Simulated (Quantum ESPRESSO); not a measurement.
# Band extrema and thermoelectric coefficients of KCuBr2 (invented, CuAu-ordered zincblende type), part 5 of 8

How do electrons and holes move in KCuBr2 (invented, CuAu-ordered zincblende type)? Find the band edges, their curvature and the transport coefficients against doping.

Quantum ESPRESSO 7.5; DFT PBEsol, scalar-relativistic, plane waves, GBRV ultrasoft pseudopotentials.

So far, gap on the ground-state mesh (eV): step 2 (a first look on a coarse mesh) 1.09; step 3 (relaxation) 1.26. The relaxed cell has a = 4.331, c = 6.758 Å (conventional setting).

### 6. Bands along a path

The levels are followed along a path through the zone.

A path through the symmetry points, for the eye.

The input, bands.in:

```
 &control
  verbosity = 'high'
    calculation='bands',
    prefix='x',
    outdir='./tmp',
    pseudo_dir='./pseudo',
 /
 &system
  nbnd = 31
    ibrav=0,
    nat=4,
    ntyp=3,
    ecutwfc=45.0,
    ecutrho=270.0,
    occupations='fixed',
 /
 &electrons
  diago_full_acc = .true.
  diago_thr_init = 1.0d-9
    conv_thr=1.0d-12,
    mixing_beta=0.7,
    electron_maxstep=100,
 /
ATOMIC_SPECIES
 K      39.0983  K.upf
 Cu     63.5460  Cu.upf
 Br     79.9040  Br.upf
CELL_PARAMETERS angstrom
     4.331006097    0.000000000    0.000000000
     0.000000000    4.331006097    0.000000000
     0.000000000    0.000000000    6.757714634
ATOMIC_POSITIONS crystal
 K      0.000000000   0.000000000   0.000000000
 Cu     0.500000000   0.500000000   0.500000000
 Br     0.000000000   0.500000000   0.326277765
 Br     0.500000000   0.000000000   0.673722235
K_POINTS crystal
 75
   0.000000000  0.000000000  0.000000000 1
   0.000000000  0.062500000  0.000000000 1
   0.000000000  0.125000000  0.000000000 1
   0.000000000  0.187500000  0.000000000 1
   0.000000000  0.250000000  0.000000000 1
   0.000000000  0.312500000  0.000000000 1
   0.000000000  0.375000000  0.000000000 1
   0.000000000  0.437500000  0.000000000 1
      [... 67 more points cut here ...]
```

The run is started by

```console
OMP_NUM_THREADS=1 mpirun -n 4 pw.x -nk 4 -in bands.in > bands.out
```

The log of the run:

```text
[banner, memory and clock lines left out]
Program PWSCF v.7.5

     Atomic positions and unit cell read from directory:
     ./tmp/x.save/

     Message from routine setup:
     using ibrav=0 with symmetry is DISCOURAGED, use correct ibrav instead

     G-vector sticks info

     bravais-lattice index     =            0
     lattice parameter (alat)  =       8.1844  a.u.
     unit-cell volume          =     855.4094 (a.u.)^3
     number of atoms/cell      =            4
     number of atomic types    =            3
     number of electrons       =        42.00
     number of Kohn-Sham states=           31
     kinetic-energy cutoff     =      45.0000  Ry
     charge density cutoff     =     270.0000  Ry
     Exchange-correlation= SLA  PW   PSX  PSC
                           (   1   4  10   8   0   0   0)

     celldm(1)=   8.184415  celldm(2)=   0.000000  celldm(3)=   0.000000
     celldm(4)=   0.000000  celldm(5)=   0.000000  celldm(6)=   0.000000

     crystal axes: (cart. coord. in units of alat)
               a(1) = (   1.000000   0.000000   0.000000 )
               a(2) = (   0.000000   1.000000   0.000000 )
               a(3) = (   0.000000   0.000000   1.560311 )

     reciprocal axes: (cart. coord. in units 2 pi/alat)
               b(1) = (  1.000000  0.000000  0.000000 )
               b(2) = (  0.000000  1.000000  0.000000 )
               b(3) = (  0.000000  0.000000  0.640898 )

     PseudoPot. # 1 for K  read from file:
     ./pseudo/K.upf
     Pseudo is Ultrasoft + core correction, Zval =  9.0
     Using radial grid of  841 points,  6 beta functions with:
                l(1) =   0
                l(2) =   0
                l(3) =   1
                l(4) =   1
                l(5) =   2
                l(6) =   2
     Q(r) pseudized with  6 coefficients,  rinner =    1.500   1.500   1.500
                                                       1.500   1.500

     PseudoPot. # 2 for Cu read from file:
     ./pseudo/Cu.upf
     Pseudo is Ultrasoft + core correction, Zval = 19.0
     Using radial grid of  867 points,  6 beta functions with:
                l(1) =   0
                l(2) =   0
                l(3) =   1
                l(4) =   1
                l(5) =   2
                l(6) =   2
     Q(r) pseudized with  8 coefficients,  rinner =    1.150   1.150   1.150
                                                       1.150   1.150

     PseudoPot. # 3 for Br read from file:
     ./pseudo/Br.upf
     Pseudo is Ultrasoft + core correction, Zval =  7.0
     Using radial grid of  879 points,  6 beta functions with:
                l(1) =   0
                l(2) =   0
                l(3) =   1
                l(4) =   1
                l(5) =   2
                l(6) =   2
     Q(r) pseudized with  8 coefficients,  rinner =    1.200   1.200   1.200
                                                       1.200   1.200

     atomic species   valence    mass     pseudopotential
     K                 9.00    39.09830     K ( 1.00)
     Cu               19.00    63.54600     Cu( 1.00)
     Br                7.00    79.90400     Br( 1.00)

      8 Sym. Ops. (no inversion) found

   Cartesian axes

     site n.     atom                  positions (alat units)
         1        K      tau(   1) = (   0.0000000   0.0000000   0.0000000  )
         2        Cu     tau(   2) = (   0.5000000   0.5000000   0.7801553  )
         3        Br     tau(   3) = (   0.0000000   0.5000000   0.5090946  )
         4        Br     tau(   4) = (   0.5000000   0.0000000   1.0512159  )

   Crystallographic axes

     site n.     atom                  positions (cryst. coord.)
         1        K      tau(   1) = (  0.0000000  0.0000000  0.0000000  )
         2        Cu     tau(   2) = (  0.5000000  0.5000000  0.5000000  )
         3        Br     tau(   3) = (  0.0000000  0.5000000  0.3262778  )
         4        Br     tau(   4) = (  0.5000000  0.0000000  0.6737222  )

     number of k points=    75
                       cart. coord. in units 2pi/alat
        k(    1) = (   0.0000000   0.0000000   0.0000000), wk =   0.0266667
        k(    2) = (   0.0000000   0.0625000   0.0000000), wk =   0.0266667
        k(    3) = (   0.0000000   0.1250000   0.0000000), wk =   0.0266667
        k(    4) = (   0.0000000   0.1875000   0.0000000), wk =   0.0266667
        k(    5) = (   0.0000000   0.2500000   0.0000000), wk =   0.0266667
        k(    6) = (   0.0000000   0.3125000   0.0000000), wk =   0.0266667
        [...]

                       cryst. coord.
        k(    1) = (   0.0000000   0.0000000   0.0000000), wk =   0.0266667
        k(    2) = (   0.0000000   0.0625000   0.0000000), wk =   0.0266667
        k(    3) = (   0.0000000   0.1250000   0.0000000), wk =   0.0266667
        k(    4) = (   0.0000000   0.1875000   0.0000000), wk =   0.0266667
        k(    5) = (   0.0000000   0.2500000   0.0000000), wk =   0.0266667
        k(    6) = (   0.0000000   0.3125000   0.0000000), wk =   0.0266667
        [...]

     Dense  grid:    64091 G-vectors     FFT dimensions: (  45,  45,  72)

     Smooth grid:    34939 G-vectors     FFT dimensions: (  36,  36,  60)

     Dynamical RAM for                 wfc:       2.06 MB

     Dynamical RAM for     wfc (w. buffer):       2.06 MB

     Dynamical RAM for           str. fact:       2.93 MB

     Dynamical RAM for           local pot:       0.00 MB

     Dynamical RAM for          nlocal pot:       4.79 MB

     Dynamical RAM for                qrad:       3.96 MB

     Dynamical RAM for          rho,v,vnew:       6.27 MB

     Dynamical RAM for           G-vectors:       3.93 MB

     Dynamical RAM for          h,s,v(r/c):       0.18 MB

     Dynamical RAM for          <psi|beta>:       0.03 MB

     Dynamical RAM for                 psi:       4.13 MB

     Dynamical RAM for                hpsi:       4.13 MB

     Dynamical RAM for                spsi:       4.13 MB

     Dynamical RAM for      wfcinit/wfcrot:       4.15 MB

     Dynamical RAM for           addusdens:      46.70 MB

     The potential is recalculated from file :
     ./tmp/x.save/charge-density

     Starting wfcs are   29 randomized atomic wfcs +    2 random wfcs

     Band Structure Calculation
     Davidson diagonalization with overlap

     Computing kpt #:     1  of    19 on this pool

     Computing kpt #:     2  of    19 on this pool
     c_bands:  2 eigenvalues not converged

     Computing kpt #:     3  of    19 on this pool
     c_bands:  1 eigenvalues not converged

     Computing kpt #:     4  of    19 on this pool

     Computing kpt #:     5  of    19 on this pool

     Computing kpt #:     6  of    19 on this pool

     Computing kpt #:     7  of    19 on this pool

     Computing kpt #:     8  of    19 on this pool

     Computing kpt #:     9  of    19 on this pool

     Computing kpt #:    10  of    19 on this pool

     Computing kpt #:    11  of    19 on this pool

     Computing kpt #:    12  of    19 on this pool
     c_bands:  1 eigenvalues not converged

     Computing kpt #:    13  of    19 on this pool
     c_bands:  1 eigenvalues not converged

     Computing kpt #:    14  of    19 on this pool

     Computing kpt #:    15  of    19 on this pool

     Computing kpt #:    16  of    19 on this pool

     Computing kpt #:    17  of    19 on this pool

     Computing kpt #:    18  of    19 on this pool

     Computing kpt #:    19  of    19 on this pool

     ethr =  1.00E-09,  avg # of iterations =104.4

     End of band structure calculation

          k = 0.0000 0.0000 0.0000 (  4411 PWs)   bands (ev):

  -106.4639 -64.0928 -64.0402 -64.0402 -26.2337 -11.3584 -11.1384  -9.8174
    -9.8174  -9.5500  -0.3546   0.0492   0.0492   0.5711   1.2599   1.2599
     2.8111   2.9634   3.7865   3.7865   3.8147   5.0803   7.0028   8.4919
     8.9342  10.5892  11.3132  11.3132  11.5763  11.6346  11.6346

          k = 0.0000 0.0625 0.0000 (  4389 PWs)   bands (ev):

  -106.4639 -64.0928 -64.0402 -64.0402 -26.2335 -11.3536 -11.1376  -9.8185
    -9.8171  -9.5526  -0.3687   0.0334   0.0525   0.5724   1.2349   1.2576
     2.8219   2.9595   3.6989   3.7812   3.8433   5.1776   7.0640   8.5442
     8.9360  10.5664  11.2427  11.2953  11.4625  11.6047  11.7339

          k = 0.0000 0.1250 0.0000 (  4367 PWs)   bands (ev):

  -106.4638 -64.0928 -64.0402 -64.0402 -26.2330 -11.3398 -11.1357  -9.8211
    -9.8162  -9.5605  -0.4270   0.0116   0.0619   0.5712   1.1709   1.2511
     2.8534   2.9476   3.5637   3.7651   3.8402   5.4231   7.2311   8.6703
     8.9602  10.5281  11.0715  11.2501  11.3402  11.5214  11.7649

          k = 0.0000 0.1875 0.0000 (  4369 PWs)   bands (ev):

  -106.4638 -64.0928 -64.0402 -64.0402 -26.2322 -11.3185 -11.1333  -9.8233
    -9.8148  -9.5741  -0.5470   0.0215   0.0761   0.5563   1.0968   1.2412
     2.9035   2.9268   3.4269   3.7383   3.8147   5.7431   7.4573   8.7337
     9.1146  10.5170  10.8806  11.2035  11.2187  11.3923  11.6708

     [... levels at further points cut ...]
          k = 0.5000 0.5000 0.3204 (  4328 PWs)   bands (ev):

  -106.4638 -64.0927 -64.0403 -64.0403 -26.2241 -11.1097 -11.1097  -9.7773
    -9.7773  -9.7739  -1.4012  -0.0688   0.0970   0.7222   0.7222   1.2208
     2.7830   2.7830   2.7838   3.1939   3.3439   8.1701   8.1701   8.3039
     9.5850  10.8223  10.8223  11.4899  11.5873  12.3423  13.0809

     XML data file, pseudopotentials, collected wavefunctions
```

It took 64 s on 4 MPI ranks of Arm Neoverse V2, shared host; peak memory 0.1 GiB.

The electronic bands at the labelled points (eV, zero at the Fermi or highest occupied level of the dense run; v1 is the highest filled band, c1 the lowest empty one):

| point | v4 | v3 | v2 | v1 | c1 | c2 | c3 | c4 |
| --- | --- | --- | --- | --- | --- | --- | --- | --- |
| Γ | -0.90 | -0.08 | -0.08 | -0.05 | 1.22 | 3.14 | 4.63 | 5.07 |
| halfway | -0.90 | -0.56 | -0.16 | -0.08 | 2.23 | 3.81 | 4.85 | 5.51 |
| X | -0.82 | -0.66 | -0.33 | -0.16 | 3.22 | 4.22 | 4.39 | 5.94 |
| halfway | -0.97 | -0.78 | -0.62 | -0.36 | 3.82 | 4.12 | 4.53 | 5.48 |
| M | -1.08 | -1.08 | -0.59 | -0.58 | 3.60 | 4.07 | 4.07 | 6.71 |
| halfway | -0.86 | -0.69 | -0.51 | -0.21 | 3.07 | 4.57 | 4.59 | 5.83 |
| Γ | -0.90 | -0.08 | -0.08 | -0.05 | 1.22 | 3.14 | 4.63 | 5.07 |
| halfway | -0.91 | -0.15 | -0.07 | -0.07 | 1.72 | 3.28 | 4.50 | 4.92 |
| Z | -0.92 | -0.22 | -0.05 | -0.05 | 2.53 | 3.01 | 4.33 | 5.09 |
| halfway | -0.90 | -0.55 | -0.14 | -0.08 | 2.73 | 3.68 | 4.84 | 5.35 |
| R | -0.81 | -0.65 | -0.32 | -0.13 | 2.68 | 4.53 | 5.25 | 5.50 |
| halfway | -0.97 | -0.79 | -0.57 | -0.38 | 3.90 | 4.66 | 4.88 | 5.43 |
| A | -1.08 | -1.08 | -0.67 | -0.52 | 4.30 | 4.30 | 4.44 | 5.72 |
| halfway | -0.86 | -0.70 | -0.45 | -0.22 | 3.58 | 4.18 | 4.90 | 5.50 |
| Z | -0.92 | -0.22 | -0.05 | -0.05 | 2.53 | 3.01 | 4.33 | 5.09 |
| jump to X | -0.82 | -0.66 | -0.33 | -0.16 | 3.22 | 4.22 | 4.39 | 5.94 |
| halfway | -0.81 | -0.66 | -0.32 | -0.15 | 2.91 | 4.37 | 4.82 | 5.65 |
| R | -0.81 | -0.65 | -0.32 | -0.13 | 2.68 | 4.53 | 5.25 | 5.50 |
| jump to M | -1.08 | -1.08 | -0.59 | -0.58 | 3.60 | 4.07 | 4.07 | 6.71 |
| halfway | -1.08 | -1.08 | -0.63 | -0.55 | 3.94 | 4.18 | 4.18 | 6.29 |
| A | -1.08 | -1.08 | -0.67 | -0.52 | 4.30 | 4.30 | 4.44 | 5.72 |

The path shows an indirect gap of 1.22 eV (valence top between M and Γ, conduction bottom at Γ). The least direct gap is 1.27 eV.

(Continued in part 6 of 8.)

[Launcher and loader lines and one remark on files are left out of these logs.]

[Logs are printed without paths, hosts, clocks, repeated set-up lines and the standing remarks that a program may print on its own settings, such as how far it seeks lower states.]

[Hosts, paths, dates, database ids (printed as entryN), source tags and the programs' standing remarks are cut or masked in the printed files.]
